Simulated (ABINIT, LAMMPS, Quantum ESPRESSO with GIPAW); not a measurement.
# 29Si and 1H NMR of a model of amorphous hydroxylated silica, part 3 of 3

LAMMPS and Quantum ESPRESSO with GIPAW; PBE.

So far. Step 1 (Melt and quench): After the quench: 4 Li replaced by H on a nearby anion, under-bonded ones first and one H each.

**5. NMR parameters atom by atom**

To read the numbers as a spectroscopist would, each atom is sorted by its first and second neighbours.

Shifts follow from reference lines fitted to measured solids with this functional and these files. 29Si: δ = (302.9 − σ) / 1.311, zero at TMS, fitted to 7 measured sites in BaSiO3, Li2Si2O5, LiAlSi2O6, SiO2, SrLi2SiO4 and Zn4Si2O7(OH)2·H2O, with a scatter of 0.98 ppm (standard error over the points kept); 17O: δ = (262.7 − σ) / 1.179, zero at liquid water, fitted to 6 measured sites in Al2O3, Li2SO4·H2O, MgO and SiO2, with a scatter of 5.2 ppm (standard error over the points kept). Those crystals were relaxed in atoms and cell by pw.x. The σ that goes into the lines is σ_iso plus the shape term of a spherical sample, 7.1 ppm here. No line is used for 1H: fewer than four measured compounds were at hand. The silicon line rests on four-coordinate oxides alone.

The shieldings hold no macroscopic shape term. Neighbours count within bond cut-offs, each next neighbour once, also across a shared edge; Qn counts bridges to any network cation, and angles are those at anions between two network cations; modifiers count anions within a fixed reach (Li 2.6, Na and Ca 3.0, Sr 3.2, Ba 3.4, K 3.45 Å to O), and bonds to H stay out of an anion's mean; (×n) marks like atoms. Qn is a tetrahedron with n bridging anions; a number in brackets is a coordination number.

| atom | surroundings | further | mean bond (Å) | bridge angle (°) | σ_iso (ppm) | span (ppm) | δ_iso (ppm) |
| --- | --- | --- | --- | --- | --- | --- | --- |
| Si1 | Q3 | next 3 Si | 1.633 | 139 | 418.7 | 36.9 | -93.8 |
| Si2 | Q4 | next 4 Si | 1.629 | 147 | 436.8 | 17.5 | -107.6 |
| Si3 | Q4 | next 4 Si | 1.627 | 143 | 428.8 | 45.9 | -101.5 |
| Si4 | Q4 | next 4 Si | 1.630 | 145 | 435.3 | 18.1 | -106.5 |
| Si5 | Q3 | next 3 Si | 1.636 | 135 | 413.5 | 62.9 | -89.8 |
| Si6 | Q4 | next 4 Si | 1.636 | 138 | 425.5 | 29.9 | -99.0 |
| Si7 | Q4 | next 4 Si | 1.625 | 137 | 424.9 | 20.3 | -98.5 |
| Si8 | Q3 | next 3 Si | 1.635 | 141 | 420.8 | 49.6 | -95.4 |
| Si9 | Q4 | next 4 Si | 1.626 | 150 | 435.8 | 36.6 | -106.8 |
| Si10 | Q4 | next 4 Si | 1.626 | 140 | 428.3 | 31.8 | -101.1 |
| Si11 | Q3 | next 3 Si | 1.629 | 142 | 419.1 | 73.4 | -94.1 |
| Si12 | Q4 | next 4 Si | 1.624 | 138 | 427.1 | 19.8 | -100.2 |
| Si13 | Q4 | next 4 Si | 1.631 | 148 | 437.2 | 26.7 | -107.9 |
| H14 | H of Si-OH | next anion at 2.17 Å | 0.977 | - | 19.06 | 23.4 | - |
| H15 | H of Si-OH | next anion at 1.81 Å | 0.980 | - | 17.78 | 27.8 | - |
| H16 | H of Si-OH | next anion at 2.72 Å | 0.971 | - | 20.22 | 20.5 | - |
| H17 | H of Si-OH | next anion at 2.20 Å | 0.974 | - | 19.76 | 25.1 | - |
| O18 | bridging Si-O-Si | - | 1.639 | 130 | 199.4 | - | 47.6 |
| O19 | bridging Si-O-Si | - | 1.618 | 147 | 202.8 | - | 44.7 |
| O20 | bridging Si-O-Si | - | 1.642 | 136 | 189.4 | - | 56.1 |
| O21 | bridging Si-O-Si | - | 1.640 | 148 | 199.4 | - | 47.6 |
| O22 | bridging Si-O-Si | - | 1.633 | 132 | 193.1 | - | 53.0 |
| O23 | bridging Si-O-Si | - | 1.613 | 174 | 211.0 | - | 37.8 |
| O24 | bridging Si-O-Si | - | 1.637 | 135 | 210.3 | - | 38.3 |
| O25 | bridging Si-O-Si | - | 1.624 | 136 | 211.0 | - | 37.8 |
| O26 | bridging Si-O-Si | - | 1.653 | 142 | 191.4 | - | 54.4 |
| O27 | Si-OH | - | 1.628 | - | 258.0 | - | -2.1 |
| O28 | bridging Si-O-Si | - | 1.628 | 133 | 214.5 | - | 34.8 |
| O29 | bridging Si-O-Si | - | 1.641 | 124 | 194.2 | - | 52.0 |
| O30 | bridging Si-O-Si | - | 1.639 | 146 | 199.8 | - | 47.2 |
| O31 | bridging Si-O-Si | - | 1.623 | 158 | 210.7 | - | 38.0 |
| O32 | bridging Si-O-Si | - | 1.643 | 155 | 205.3 | - | 42.6 |
| O33 | bridging Si-O-Si | - | 1.624 | 145 | 202.5 | - | 45.0 |
| O34 | Si-OH | - | 1.621 | - | 243.9 | - | 9.8 |
| O35 | bridging Si-O-Si | - | 1.613 | 154 | 210.2 | - | 38.5 |
| O36 | bridging Si-O-Si | - | 1.640 | 123 | 190.7 | - | 55.0 |
| O37 | Si-OH | - | 1.633 | - | 227.4 | - | 23.9 |
| O38 | bridging Si-O-Si | - | 1.616 | 153 | 203.4 | - | 44.2 |
| O39 | bridging Si-O-Si | - | 1.621 | 142 | 203.6 | - | 44.0 |
| O40 | bridging Si-O-Si | - | 1.638 | 127 | 196.1 | - | 50.4 |
| O41 | Si-OH | - | 1.616 | - | 244.3 | - | 9.5 |
| O42 | bridging Si-O-Si | - | 1.625 | 144 | 203.2 | - | 44.4 |
| O43 | bridging Si-O-Si | - | 1.627 | 155 | 210.7 | - | 38.0 |
| O44 | bridging Si-O-Si | - | 1.626 | 139 | 202.6 | - | 44.9 |
| O45 | bridging Si-O-Si | - | 1.627 | 131 | 194.7 | - | 51.6 |

Gathered by surroundings (P_Q = |C_Q| (1 + η²/3)^½):

| nucleus | surroundings | atoms | scale | mean (ppm) | range (ppm) | mean P_Q (MHz) |
| --- | --- | --- | --- | --- | --- | --- |
| 29Si | Q3 | 4 | δ_iso | -93.3 | -95.4 to -89.8 | - |
| 29Si | Q4 | 9 | δ_iso | -103.2 | -107.9 to -98.5 | - |
| 1H | H of Si-OH | 4 | σ_iso | 19.21 | 17.78 to 20.22 | - |
| 17O | bridging Si-O-Si | 24 | δ_iso | 45.3 | 34.8 to 56.1 | - |
| 17O | Si-OH | 4 | δ_iso | 10.3 | -2.1 to 23.9 | - |

Simulated spectrum: 29Si MAS at 20 kHz, 20 T (169.3 MHz), lines broadened by 4 ppm; rigid lattice, with dipolar and J couplings left out.

δ (ppm), intensity and a bar:
```
    -73.1       0.00 
    -74.6       0.00 
    -76.0       0.00 
    -77.5       0.00 
    -79.0       0.01 
    -80.5       0.01 
    -81.9       0.01 
    -83.4       0.01 
    -84.9       0.02 #
    -86.4       0.05 ##
    -87.8       0.15 ####
    -89.3       0.27 ########
    -90.8       0.33 ##########
    -92.3       0.45 #############
    -93.7       0.68 ####################
    -94.5       0.73 ######################
    -95.2       0.70 #####################
    -96.7       0.62 ###################
    -98.2       0.79 ########################
    -99.7       0.99 ##############################
   -100.0       1.00 ##############################
   -101.1       0.90 ###########################
   -102.6       0.56 #################
   -104.1       0.40 ############
   -105.6       0.65 ####################
   -107.0       0.93 ############################
   -107.2       0.93 ############################
   -108.5       0.71 #####################
   -110.0       0.30 #########
   -111.5       0.09 ###
   -112.9       0.04 #
   -114.4       0.02 #
   -115.9       0.02 
   -117.4       0.01 
   -118.9       0.01 
   -120.3       0.01 
   -121.8       0.00 
   -123.3       0.00 
   -124.6       0.00
```

Well-separated maxima, weaker and overlapping ones left out (ppm: height): -94.5: 0.73, -100.0: 1.00, -107.2: 0.93.

**6. Summary of results**

```yaml
non_bridging_anions_with_oh_per_network_cation: 0.31
29si_in_q3: 4 atoms, mean δ_iso -93.3 ppm
29si_in_q4: 9 atoms, mean δ_iso -103.2 ppm
1h_h_of_si_oh: 4 atoms, mean σ_iso 19.21 ppm
17o_bridging_si_o_si: 24 atoms, mean δ_iso 45.3 ppm
17o_si_oh: 4 atoms, mean δ_iso 10.3 ppm
```

**Reading.** The 45 atoms fall into 5 classes of surroundings; 29Si covers δ_iso -107.9 to -89.8 ppm over Q3 and Q4. The mean 29Si shift falls with the number of bridging anions, by 10 ppm per bridge from Q3 to Q4, the order on which Qn assignments rest. The shorter a proton's hydrogen bond, the less it is shielded (correlation +0.91 over 4 atoms). Over the 9 sites of class Q4, δ_iso falls with the mean bridging angle, by 0.78 ppm for each degree (correlation -0.96). The cell shrank by 1.2 % in volume. Not shown: 1 further run without a result: ABINIT reached its time limit. The shares of structural units belong to this one small cell, cooled at 20 K/ps, and are not those of a real glass. The protons were placed by hand on the quenched network, which was not melted with them. Shieldings of H without the shape term lie 7.1 ppm below those of a spherical sample. Hydrogen's values are less sure: it is a fixed classical nucleus here, and the bulk susceptibility matters on its narrow scale. The response used a single k-point, (¼, ¼, ¼). In tests on three oxide cells of about 25 atoms that left errors of 1 to 3.5 ppm on Si and Al, under 1 ppm on B, Li and H and 5 to 12 ppm on O (r.m.s., against a shifted 2×2×2 mesh); other nuclei were not tested. Spans missed by up to 10 ppm on Si and Al and by tens of ppm on O, so none are given for anions.

Wall times in the study that this comes from, which may hold more runs than are used here (45 atoms), on shared hosts:

| program | run | level | formula | k-mesh | cutoff | hardware | wall time |
| --- | --- | --- | --- | --- | --- | --- | --- |
| Quantum ESPRESSO's pw.x | cell relaxation | PBE-D3(BJ) | Si13H4O28 | 1×1×1 | 50 Ry | 8 MPI ranks of Arm Neoverse V2 | 20 min |
| Quantum ESPRESSO's pw.x | SCF | PBE | Si13H4O28 | 1×1×1 | 50 Ry | 8 MPI ranks of Arm Neoverse V2 | 79 s |
| Quantum ESPRESSO's gipaw.x | NMR shieldings | PBE | Si13H4O28 | 1×1×1 | 50 Ry | 8 MPI ranks of Arm Neoverse V2 | 9.3 min |

Each time is that of one step. Some steps read the files of earlier runs, which need not all be listed here.

[Banner, clock, file and message-heading lines were taken out of the pw.x and gipaw.x logs.]

[Logs are printed without paths, hosts, clocks, repeated set-up lines and the standing remarks that a program may print on its own settings, such as how far it seeks lower states.]

[Hosts, paths, dates, database ids (printed as entryN), source tags and the programs' standing remarks are cut or masked in the printed files.]

[Where a shifted k mesh is named, it is that of the shielding runs; field gradients and relaxations by the unnamed code can have run on the unshifted mesh.]

[This study's Quantum ESPRESSO runs used a patched development version (8.0dev).]
